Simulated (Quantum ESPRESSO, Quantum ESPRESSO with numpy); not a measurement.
# ZnH2 (invented, CdI2 type): deformation potentials from strained cells, part 2 of 2

What does a small strain do to the gap and valleys of ZnH2 (invented, CdI2 type)? The cell was relaxed beforehand at this level; its volume lies 35.0 % under that of the starting entry.

Quantum ESPRESSO 7.5; DFT PBEsol, scalar-relativistic, plane waves, GBRV ultrasoft pseudopotentials.

So far. Step 2 (Ground state): At this level the gap is 1.72 eV on the k-mesh of the self-consistent run, which can miss the band edges. Step 3 (Effective masses): The refined gap is 1.686 eV, 39 meV under the value on the ground-state mesh, which misses an extremum.

### Step 14. Ground state of the strained cell: along z, -1 %

The same strain reversed: the difference of the two runs gives the linear term.

The cell differs from the one that the last finished run ended in (c 4.305 → 4.220 Å).

Input file relax.in:

```
 &control
    calculation='relax',
    prefix='x',
    outdir='./tmp',
    pseudo_dir='./pseudo',
    tprnfor=.true.,
    tstress=.true.,
    forc_conv_thr=1.5d-04,
    etot_conv_thr=1.0d-06,
    nstep=40,
 /
 &system
    ibrav=0,
    nat=3,
    ntyp=2,
    ecutwfc=45.0,
    ecutrho=270.0,
    occupations='fixed',
    nbnd=13,
 /
 &electrons
    conv_thr=1.0d-10,
    mixing_beta=0.7,
    electron_maxstep=100,
 /
 &ions
 /
ATOMIC_SPECIES
 Zn     65.3800  Zn.upf
 H       1.0080  H.upf
CELL_PARAMETERS angstrom
     2.738822204    0.000000000    0.000000000
    -1.369411102    2.371889605    0.000000000
     0.000000000    0.000000000    4.219580410
ATOMIC_POSITIONS crystal
 Zn     0.000000000   0.000000000   0.000000000
 H      0.333333333   0.666666667   0.231082425
 H      0.666666667   0.333333333   0.768917575
K_POINTS automatic
 9 9 4 0 0 0
```

The run is started by

```
OMP_NUM_THREADS=1 mpirun -n 4 pw.x -nk 4 -in relax.in > relax.out
```

The job ended after 12 s (4 MPI ranks of Arm Neoverse V1, shared host; peak memory 0.15 GiB).

### Step 15. Strained cell: along z, -1 %

Input file bands.in:

```
 &control
  verbosity = 'high'
    calculation='bands',
    prefix='x',
    outdir='./tmp',
    pseudo_dir='./pseudo',
 /
 &system
  nbnd = 17
    ibrav=0,
    nat=3,
    ntyp=2,
    ecutwfc=45.0,
    ecutrho=270.0,
    occupations='fixed',
 /
 &electrons
  diago_full_acc = .true.
  diago_thr_init = 1.0d-9
    conv_thr=1.0d-10,
    mixing_beta=0.7,
    electron_maxstep=100,
 /
 ATOMIC_SPECIES
 Zn     65.3800  Zn.upf
 H       1.0080  H.upf
CELL_PARAMETERS angstrom
     2.738822204    0.000000000    0.000000000
    -1.369411102    2.371889605    0.000000000
     0.000000000    0.000000000    4.219580410
ATOMIC_POSITIONS crystal
 Zn     0.000000000   0.000000000   0.000000000
 H      0.333333333   0.666666667   0.233285401
 H      0.666666667   0.333333333   0.766714599
K_POINTS crystal
 7
   0.333333333  0.333333333  0.000000000 1
  -0.440545954  0.440545954  0.418046812 1
   0.000000000 -0.440545954  0.418046812 1
  -0.440545954  0.000000000 -0.418046812 1
  -0.469560275  0.234780138  0.000000000 1
  -0.234780138 -0.234780138  0.000000000 1
  -0.234780138  0.469560275  0.000000000 1
```

The run is started by

```
OMP_NUM_THREADS=1 mpirun -n 4 pw.x -nk 4 -in bands.in > bands.out
```

Wall time 1 s (4 MPI ranks); peak memory 0.15 GiB; 3.8 s of CPU time.

From the highest filled level of the list; bands 1 to 11 are filled. Levels at the listed points:

```tsv
k1	k2	k3	band 9 (eV)	band 10 (eV)	band 11 (eV)	band 12 (eV)	band 13 (eV)	band 14 (eV)
0.3333	0.3333	0	-6.315	-1.723	-1.723	1.639	7.581	7.581
-0.4405	0.4405	0.418	-6.015	-4.771	-0.9236	2.214	4.14	11.34
0	-0.4405	0.418	-6.015	-4.771	-0.9236	2.214	4.14	11.34
-0.4405	0	-0.418	-6.015	-4.771	-0.9236	2.214	4.14	11.34
-0.4696	0.2348	0	-6.308	-4.933	0	3.944	5.573	7.471
-0.2348	-0.2348	0	-6.308	-4.933	0	3.944	5.573	7.471
-0.2348	0.4696	0	-6.308	-4.933	0	3.944	5.573	7.471
```

### Step 16. Deformation potentials

Levels of different cells share no zero. Differences between bands need none; single edges are taken against the potential at the nuclei and a deep semicore band.

This step: DFT PBEsol, scalar-relativistic, plane waves, GBRV ultrasoft pseudopotentials (Quantum ESPRESSO with numpy post-processing).

Numbers from this step:

```yaml
modulus_for_uniform_scaling_voigt: 42.7 GPa
conduction_volume_potential: -4.552 eV, from the deepest semicore band
valence_volume_potential: -2.498 eV, from the deepest semicore band
longitudinal_constants: 120.7, 120.7, 17.6 GPa, along x, y and z of the run's Cartesian frame, ions relaxed
effective_acoustic_potentials: 6.06, 2.99 eV, electrons and holes, as the scattering model takes them: the volume part, with a shear part where a uniaxial potential or b and d were obtained; below cubic symmetry the r.m.s. over the strain directions that were run, each counted once
bulk_modulus: 14.8 GPa
volume_deformation_potential_of_the_gap: -2.054 eV, dE_gap/dlnV
pressure_coefficient_of_the_gap: -198.4 meV/GPa
```

Central differences at +-0.01; hydro per unit volume strain; mean over a degenerate set; potential at the nuclei: smooth potential under a Gaussian of 0.2 Å, mean over atoms; neither reference gives absolute potentials. Deformation, by row:

```tsv
strain	band	point	kx (Å⁻¹)	ky (Å⁻¹)	kz (Å⁻¹)	dE/d(strain), from the electrostatic potential at the nuclei (eV)	the same from the deepest semicore band (eV)	lowest branch less the mean (eV)	highest branch less the mean (eV)
hydro	conduction	K	0.765	-1.325	0	-4.47	-4.552	-	-
hydro	conduction	(0,0.44,-0.42)	-1.011	0.584	0.616	-0.816	-0.899	-	-
hydro	valence	Γ-K 0.70	-1.077	0	0	-2.416	-2.498	-	-
xx	conduction	K	0.765	-1.325	0	-7.991	-8.149	-	-
xx	conduction	(0,0.44,-0.42)	-1.011	0.584	0.616	-5.384	-5.541	-	-
xx	conduction	(0,0.44,-0.42)	0	-1.167	0.616	3.544	3.387	-	-
xx	valence	Γ-K 0.70	-1.077	0	0	-6.221	-6.378	-	-
xx	valence	Γ-K 0.70	-0.539	-0.933	0	-0.853	-1.01	-	-
zz	conduction	K	0.765	-1.325	0	2.574	2.637	-	-
zz	conduction	(0,0.44,-0.42)	-1.011	0.584	0.616	2.387	2.449	-	-
zz	valence	Γ-K 0.70	-1.077	0	0	-1.956	-1.893	-	-
```

One per cent more volume, by uniform scaling, moves the gap of 1.69 eV by -21 meV.

### Step 17. Outcome

| Quantity | Value |
| --- | --- |
| modulus for uniform scaling (Voigt) | 42.7 GPa |
| conduction volume potential | -4.552 eV, from the deepest semicore band |
| valence volume potential | -2.498 eV, from the deepest semicore band |
| longitudinal constants | 120.7, 120.7, 17.6 GPa, along x, y and z of the run's Cartesian frame, ions relaxed |
| effective acoustic potentials | 6.06, 2.99 eV, electrons and holes, as the scattering model takes them: the volume part, with a shear part where a uniaxial potential or b and d were obtained; below cubic symmetry the r.m.s. over the strain directions that were run, each counted once |
| bulk modulus | 14.8 GPa |
| volume deformation potential of the gap | -2.054 eV, dE_gap/dlnV |
| pressure coefficient of the gap | -198.4 meV/GPa |

In words: The gap changes by -2.05 eV per unit of uniform volume strain, and by -198 meV per GPa of hydrostatic pressure. Uniform shrinking of the cell opens the gap. Pressure strains the axes unevenly, the soft one most, so the pressure coefficient follows from the strain along each axis and is not the volume potential over the bulk modulus. Differences between bands need no reference. Shifts of a single edge depend on the reference, and neither one used here is absolute. The structure was built on a prototype and is not known to exist; its stability against other structures was not tested. Below cubic symmetry pressure strains the axes unequally, so the pressure coefficient is built from the potentials along the axes and differs from −a/B.

[Launcher and loader lines and one remark on files are left out of these logs.]

[Logs are printed without paths, hosts, clocks, repeated set-up lines and the standing remarks that a program may print on its own settings, such as how far it seeks lower states.]

[Hosts, paths, dates, database ids (printed as entryN), source tags and the programs' standing remarks are cut or masked in the printed files.]
